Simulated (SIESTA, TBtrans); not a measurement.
## 7 layers of MgO(001) between ordered CoFe, Fe at both faces (100) leads (relaxed at zero bias, lead layers held): electron transport

Aim: how much does the transmission of 7 layers of MgO(001) between ordered CoFe, Fe at both faces (100) leads (relaxed at zero bias, lead layers held) hang on the level of theory, and what does each level cost? The current runs along the third cell vector; the first and last atoms are layers of the leads.

Program: SIESTA 5.4.2 and TBtrans 5.4.2. Level of theory: PBE, numerical atomic orbitals (DZP), PseudoDojo norm-conserving files converted to PSML; other levels are named step by step, in the first sound run; inputs show where later runs differ. Results are calculated unless marked as measured.

## 1. The structure

The cell holds 31 atoms: 8 Co, 9 Fe, 7 O and 7 Mg. Its edges and angles: a = 2.857 Å, b = 2.857 Å, c = 40.236 Å, α = 90.0°, β = 90.0°, γ = 90.0°. Regions: left electrode layer, 6 atoms (3 Co and 3 Fe); scattering region, 19 atoms (2 Co, 3 Fe, 7 O and 7 Mg); right electrode layer, 6 atoms (3 Co and 3 Fe). The structure's axis is c.

## 2. Relaxing the channel

Contact distances set the coupling to the leads, so they are relaxed before any transport step; the lead layers are held so that they stay copies of the electrode cell.

The input, RELAX.fdf:

```
SystemLabel RELAX
NumberOfAtoms 31
NumberOfSpecies 4
%block ChemicalSpeciesLabel
  1 27 Co
  2 26 Fe
  3 8 O
  4 12 Mg
%endblock ChemicalSpeciesLabel
LatticeConstant 1.0 Ang
%block LatticeVectors
  2.857000 0.000000 0.000000
  0.000000 2.857000 0.000000
  0.000000 0.000000 40.236000
%endblock LatticeVectors
AtomicCoordinatesFormat Ang
%block AtomicCoordinatesAndAtomicSpecies
  0.000000 0.000000 0.714250 1
  1.428500 1.428500 2.142750 2
  0.000000 0.000000 3.571250 1
  1.428500 1.428500 4.999750 2
  0.000000 0.000000 6.428250 1
  1.428500 1.428500 7.856750 2
  0.000000 0.000000 9.285250 1
  1.428500 1.428500 10.713750 2
  1.428500 1.428500 12.863750 3
  0.000000 0.000000 12.863750 4
  0.000000 0.000000 15.043750 3
  1.428500 1.428500 15.043750 4
  1.428500 1.428500 17.223750 3
  0.000000 0.000000 17.223750 4
  0.000000 0.000000 19.403750 3
  1.428500 1.428500 19.403750 4
  1.428500 1.428500 21.583750 3
  0.000000 0.000000 21.583750 4
  0.000000 0.000000 23.763750 3
  1.428500 1.428500 23.763750 4
  1.428500 1.428500 25.943750 3
  0.000000 0.000000 25.943750 4
  1.428500 1.428500 28.093750 2
  0.000000 0.000000 29.522250 1
  1.428500 1.428500 30.950750 2
  0.000000 0.000000 32.379250 1
  1.428500 1.428500 33.807750 2
  0.000000 0.000000 35.236250 1
  1.428500 1.428500 36.664750 2
  0.000000 0.000000 38.093250 1
  1.428500 1.428500 39.521750 2
%endblock AtomicCoordinatesAndAtomicSpecies
%block DM.InitSpin
  1 1.80
  2 2.60
  3 1.80
  4 2.60
  5 1.80
  6 2.60
  7 1.80
  8 2.60
  23 2.60
  24 1.80
  25 2.60
  26 1.80
  27 2.60
  28 1.80
  29 2.60
  30 1.80
  31 2.60
%endblock DM.InitSpin
XC.Functional GGA
XC.Authors PBE
PAO.BasisSize DZP
PAO.EnergyShift 0.01 Ry
PAO.SplitNorm 0.15
Mesh.Cutoff 200 Ry
ElectronicTemperature 1200 K
Spin polarized
MaxSCFIterations 100
SCF.MustConverge false
SCF.DM.Tolerance 0.001
SCF.H.Tolerance 0.01 eV
SCF.Mixer.Method Pulay
SCF.Mixer.Weight 0.1
SCF.Mixer.History 8
WriteMullikenPop 1
%block kgrid.MonkhorstPack
  4 0 0 0.0
  0 4 0 0.0
  0 0 1 0.0
%endblock kgrid.MonkhorstPack
Diag.ParallelOverK true
MD.TypeOfRun Broyden
MD.Steps 14
MD.MaxForceTol 0.1 eV/Ang
MD.MaxDispl 0.15 Ang
Geometry.Must.Converge false
WriteForces true
WriteMDXmol true
%block Geometry.Constraints
  atom [1 -- 6]
  atom [26 -- 31]
%endblock Geometry.Constraints
```

Launch:

```
OMP_NUM_THREADS=1 mpirun -n 4 siesta RELAX.fdf > relax.out
```

The log of the run:

```text
[set-up: chosen lines alone; mixer, timer, moment and ruler lines and repeats of a warning are left out throughout]
                           *  WELCOME TO SIESTA  *
reinit: Reading from file RELAX.fdf
reinit: System Label: RELAX
Semicore shell(s) with  8 electrons included in the valence for Co
Semicore shell(s) with  8 electrons included in the valence for Fe
Semicore shell(s) with  8 electrons included in the valence for Mg
%block PAO.Basis                 # Define Basis set
# WARNING: This information might be incomplete!
Co                    5                    # Species label, number of l-shells
 n=3   0   1                         # n, l, Nzeta
   2.290
   1.000
 n=4   0   2                         # n, l, Nzeta
   6.393      4.640
   1.000      1.000
 n=3   1   1                         # n, l, Nzeta
   2.537
   1.000
 n=4   1   1                         # n, l, Nzeta
   6.393
   1.000
 n=3   2   2                         # n, l, Nzeta
   3.921      2.439
   1.000      1.000
Fe                    5                    # Species label, number of l-shells
 n=3   0   1                         # n, l, Nzeta
   2.379
   1.000
 n=4   0   2                         # n, l, Nzeta
   6.575      4.796
   1.000      1.000
 n=3   1   1                         # n, l, Nzeta
   2.635
   1.000
 n=4   1   1                         # n, l, Nzeta
   6.575
   1.000
 n=3   2   2                         # n, l, Nzeta
   4.098      2.575
   1.000      1.000
O                     2                    # Species label, number of l-shells
 n=2   0   2                         # n, l, Nzeta
   3.532      2.299
   1.000      1.000
 n=2   1   2 P   1                   # n, l, Nzeta, Polarization, NzetaPol
   4.300      2.782
   1.000      1.000
Mg                    4                    # Species label, number of l-shells
 n=2   0   1                         # n, l, Nzeta
   2.332
   1.000
 n=3   0   2                         # n, l, Nzeta
   7.124      5.248
   1.000      1.000
 n=2   1   1                         # n, l, Nzeta
   2.593
   1.000
 n=3   1   1                         # n, l, Nzeta
   7.124
   1.000
%endblock PAO.Basis
siesta: System type = bulk
initatomlists: Number of atoms, orbitals, and projectors:     31   477   453
redata: Spin configuration                          = collinear
redata: Mesh Cutoff                                 =   200.0000 Ry
redata: Max. number of SCF Iter                     =      100
Total number of electrons:   392.000000
siesta: k-grid: Number of k-points = 11
  [ 1 -- 6 ]
  [ 26 -- 31 ]
                        Begin Broyden opt. move =      0
Attempting to read DM from file... Failed...
InitMesh: MESH = 30 x 30 x 360 = 324000
InitMesh: Mesh cutoff (required, used) =   200.000   221.247 Ry
[...]
iscf     Eharris(eV)        E_KS(eV)     FreeEng(eV)     dDmax    Ef(eV) dHmax(eV)
   scf:    1   -78010.174367   -78337.535047   -78338.137638  0.626336 -1.797152 84.251066
   scf:    2    21491.136209   -45950.540967   -45951.397817  1.067585 -4.423936**********
   scf:    3   -63602.890182   -77211.460080   -77212.376129  1.072933 -2.768970376.106735
   scf:    4   -78496.048399   -78387.126430   -78387.773166  0.421033 -2.581822 59.923763
   scf:    5   -78408.087189   -78436.810761   -78437.335197  0.174703 -2.731284 41.269339
   scf:    6   -78332.573277   -78414.701490   -78415.222187  0.124948 -2.784920 70.568932
   scf:    7   -78426.698227   -78447.336548   -78447.783933  0.222320 -3.198762 26.054859
   scf:    8   -78423.372337   -78455.388659   -78455.907220  0.224033 -3.505310 29.551260
   scf:    9   -78455.332866   -78458.104069   -78458.631554  0.076317 -3.573076 25.356569
   scf:   10   -78467.729586   -78465.538382   -78466.060495  0.084966 -3.613781  9.524145
   scf:   11   -78465.269946   -78465.780476   -78466.319485  0.020627 -3.689456 12.126649
   scf:   12   -78467.865969   -78467.423661   -78467.957097  0.020150 -3.743308  3.035884
[... 174 or more further cycles, with the geometry moves between them ...]
   scf:   10   -78468.021001   -78468.015949   -78468.424878  0.001271 -3.940341  0.935662
   scf:   11   -78468.021637   -78468.023155   -78468.431982  0.002822 -3.938463  0.145080
   scf:   12   -78468.023077   -78468.023217   -78468.432059  0.000453 -3.938538  0.110947
   scf:   13   -78468.023293   -78468.023319   -78468.432170  0.000286 -3.938829  0.047522
   scf:   14   -78468.023377   -78468.023357   -78468.432191  0.000172 -3.938772  0.011901
   scf:   15   -78468.023362   -78468.023364   -78468.432183  0.000126 -3.938749  0.037242
   scf:   16   -78468.023386   -78468.023375   -78468.432183  0.000043 -3.938735  0.038537
   scf:   17   -78468.023382   -78468.023379   -78468.432187  0.000034 -3.938743  0.030439
   scf:   18   -78468.023429   -78468.023405   -78468.432186  0.000090 -3.938723  0.034645
   scf:   19   -78468.023465   -78468.023436   -78468.432193  0.000099 -3.938718  0.019464
   scf:   20   -78468.023449   -78468.023447   -78468.432194  0.000089 -3.938739  0.013728
   scf:   21   -78468.023468   -78468.023458   -78468.432196  0.000064 -3.938733  0.002745
SCF Convergence by DM+H criterion
max |DM_out - DM_in|         :     0.0000639235
max |H_out - H_in|      (eV) :     0.0027450868
SCF cycle converged after 21 iterations
[...]
siesta: E_KS(eV) =           -78468.0235
[...]
Max    0.096965    constrained
[...]
outcoor: Relaxed atomic coordinates (Ang):
[...]
siesta: Final energy (eV):
siesta:  Band Struct. =  -14117.321667
siesta:       Kinetic =   37528.475918
siesta:       Hartree =   86085.499564
siesta:         Edftu =       0.000000
siesta:       Eso     =       0.000000
siesta:    Ext. field =       0.000000
siesta:         Exch. =  -12146.021542
siesta:         Corr. =    -649.262678
siesta:     Bulk bias =       0.000000
siesta:   Exch.-corr. =  -12795.284220
siesta:  Ion-electron = -211976.263390
siesta:       Ion-ion =   22689.548669
siesta:       Ekinion =       0.000000
siesta: D3 dispersion =       0.000000
siesta:         Total =  -78468.023458
siesta:         Fermi =      -3.938733
siesta: Atomic forces (eV/Ang):
siesta:      1   -0.000000    0.000000    0.014365
siesta:      2    0.000000    0.000000    0.002701
siesta:      3   -0.000000    0.000000   -0.001316
siesta:      4   -0.000000    0.000000    0.004764
siesta:      5    0.000000   -0.000000    0.017241
siesta:      6    0.000000   -0.000000   -0.238104
siesta:      7   -0.000000    0.000001   -0.006817
siesta:      8    0.000000   -0.000000    0.000149
siesta:      9   -0.000001   -0.000000   -0.001416
siesta:     10    0.000001    0.000000   -0.003669
siesta:     11    0.000000    0.000000   -0.010912
siesta:     12   -0.000000   -0.000000    0.012039
siesta:     13   -0.000000    0.000000    0.014086
siesta:     14   -0.000000    0.000000    0.012484
siesta:     15   -0.000000   -0.000001    0.004208
siesta:     16    0.000000    0.000001    0.010801
siesta:     17   -0.000001   -0.000000   -0.003496
siesta:     18    0.000000   -0.000000   -0.005516
siesta:     19    0.000000   -0.000000    0.013013
siesta:     20    0.000000   -0.000000   -0.001678
siesta:     21    0.000000   -0.000000    0.021065
siesta:     22   -0.000000    0.000001    0.045289
siesta:     23   -0.000001    0.000001    0.017413
siesta:     24    0.000001   -0.000000    0.046116
siesta:     25   -0.000000   -0.000000    0.096965
siesta:     26    0.000000   -0.000000    0.062206
siesta:     27   -0.000000   -0.000000    0.007040
siesta:     28   -0.000000    0.000000    0.002334
siesta:     29    0.000000   -0.000000    0.008278
siesta:     30    0.000000   -0.000000   -0.030474
siesta:     31   -0.000000    0.000000   -0.003130
siesta: ----------------------------------------
siesta:    Tot   -0.000001    0.000001    0.106030
[...]
WARNING: BASIS_ENTHALPY and BASIS_HARRIS_ENTHALPY files are deprecated. They will be removed in future releases.
[...]
Mulliken Atomic Populations:
Atom #   charge [q] valence [e]      Sz [e]  Species
     1    -0.010997   17.010997    1.775343  Co
     2     0.011386   15.988614    2.981305  Fe
     3    -0.012114   17.012114    1.780868  Co
     4     0.012666   15.987334    2.989137  Fe
     5    -0.014322   17.014322    1.782014  Co
     6     0.021631   15.978369    2.977749  Fe
     7    -0.064614   17.064614    1.786445  Co
     8     0.109387   15.890613    3.048345  Fe
     9    -0.913343    6.913343    0.031801  O
    10     0.868972    9.131028   -0.054400  Mg
    11    -1.014731    7.014731    0.001801  O
    12     1.006509    8.993491    0.004581  Mg
    13    -1.018381    7.018381    0.000197  O
    14     1.013910    8.986090    0.000118  Mg
    15    -1.016302    7.016302    0.000085  O
    16     1.016135    8.983865    0.000112  Mg
    17    -1.018390    7.018390    0.000201  O
    18     1.014010    8.985990    0.000131  Mg
    19    -1.013909    7.013909    0.001846  O
    20     1.005794    8.994206    0.004556  Mg
    21    -0.917037    6.917037    0.031705  O
    22     0.870613    9.129387   -0.053790  Mg
    23     0.109679   15.890321    3.051534  Fe
    24    -0.064008   17.064008    1.785218  Co
    25     0.020657   15.979343    2.976407  Fe
    26    -0.015936   17.015936    1.782673  Co
    27     0.013396   15.986604    2.989249  Fe
    28    -0.012164   17.012164    1.781607  Co
    29     0.012089   15.987911    2.981513  Fe
    30    -0.011348   17.011348    1.775387  Co
    31     0.010761   15.989239    2.978176  Fe
-------------------------------------------
 Total    -0.000000               41.191913
[...]
Job completed
Job completed
```

Run time: 11 min. Hardware: 4 MPI ranks of Arm Neoverse V2, shared host; peak memory 1.2 GiB.

The steps of the relaxation:

| step | energy less that of the first step (eV) |
| --- | --- |
| 1 | 0.0000 |
| 2 | -0.0549 |
| 3 | -0.0920 |
| 4 | -0.1034 |
| 5 | -0.1043 |
| 6 | -0.1070 |

The atoms that moved most (Å):

| atom | dx | dy | dz | length |
| --- | --- | --- | --- | --- |
| Fe23 | 0.000 | 0.000 | 0.090 | 0.090 |
| Fe8 | 0.000 | 0.000 | -0.085 | 0.085 |
| Mg10 | 0.000 | 0.000 | -0.023 | 0.023 |
| O21 | 0.000 | 0.000 | -0.022 | 0.022 |
| Mg12 | 0.000 | 0.000 | 0.021 | 0.021 |
| Mg22 | 0.000 | 0.000 | 0.021 | 0.021 |
| O9 | 0.000 | 0.000 | 0.018 | 0.018 |
| Fe25 | 0.000 | 0.000 | 0.013 | 0.013 |

Final coordinates:

```xyz
31
Lattice="2.8570 0.0000 0.0000 0.0000 2.8570 0.0000 0.0000 0.0000 40.2360" Properties=species:S:1:pos:R:3 pbc="T T T"
Co    0.0000    0.0000    0.7143
Fe    1.4285    1.4285    2.1428
Co    0.0000    0.0000    3.5713
Fe    1.4285    1.4285    4.9998
Co    0.0000    0.0000    6.4283
Fe    1.4285    1.4285    7.8568
Co    0.0000    0.0000    9.2897
Fe    1.4285    1.4285   10.6286
O     1.4285    1.4285   12.8820
Mg    0.0000    0.0000   12.8404
O     0.0000    0.0000   15.0517
Mg    1.4285    1.4285   15.0650
O     1.4285    1.4285   17.2268
Mg    0.0000    0.0000   17.2226
O     0.0000    0.0000   19.4043
Mg    1.4285    1.4285   19.4110
O     1.4285    1.4285   21.5793
Mg    0.0000    0.0000   21.5782
O     0.0000    0.0000   23.7579
Mg    1.4285    1.4285   23.7566
O     1.4285    1.4285   25.9221
Mg    0.0000    0.0000   25.9644
Fe    1.4285    1.4285   28.1837
Co    0.0000    0.0000   29.5244
Fe    1.4285    1.4285   30.9641
Co    0.0000    0.0000   32.3793
Fe    1.4285    1.4285   33.8078
Co    0.0000    0.0000   35.2363
Fe    1.4285    1.4285   36.6648
Co    0.0000    0.0000   38.0933
Fe    1.4285    1.4285   39.5218
```

This step gave:

```yaml
free_energy: -78468.4322 eV
fermi_energy: -3.939 eV
orbitals: 477
largest_force_component_on_a_free_atom: 0.09696 eV/Å
geometry_steps: 7
```

Mulliken moment by element, in μB:

| element | atoms | mean | spread (r.m.s.) | least | largest |
| --- | --- | --- | --- | --- | --- |
| Co | 8 | 1.78 | 0.00 | 1.77 | 1.79 |
| Fe | 9 | 3.00 | 0.03 | 2.98 | 3.05 |
| O | 7 | 0.01 | 0.01 | 0.00 | 0.03 |
| Mg | 7 | -0.01 | 0.03 | -0.06 | 0.01 |

The atoms farthest from the mean of their element:

| atom | x, y, z (Å) | Mulliken moment (μB) |
| --- | --- | --- |
| Fe23 | 1.43, 1.43, 28.18 | 3.05 |
| Fe8 | 1.43, 1.43, 10.63 | 3.05 |
| Mg10 | 0.00, 0.00, 12.84 | -0.06 |
| Mg22 | 0.00, 0.00, 25.96 | -0.05 |
| O9 | 1.43, 1.43, 12.88 | 0.03 |
| O21 | 1.43, 1.43, 25.92 | 0.03 |
| Fe25 | 1.43, 1.43, 30.96 | 2.98 |
| Mg12 | 1.43, 1.43, 15.07 | 0.01 |

The path lists 6 of the run's 7 geometries; the energy of the last one is missing from the table. From the first geometry to the last the energy changes by -0.110 eV.

(Part 1 of 5 ends here.)

[Logs are printed without paths, hosts, clocks, repeated set-up lines and the standing remarks that a program may print on its own settings, such as how far it seeks lower states.]

[Hosts, paths, dates, database ids (printed as entryN), source tags and the programs' standing remarks are cut or masked in the printed files.]

[The hand estimate by Mott's formula is printed only where it lies within 25 % of the full integral.]
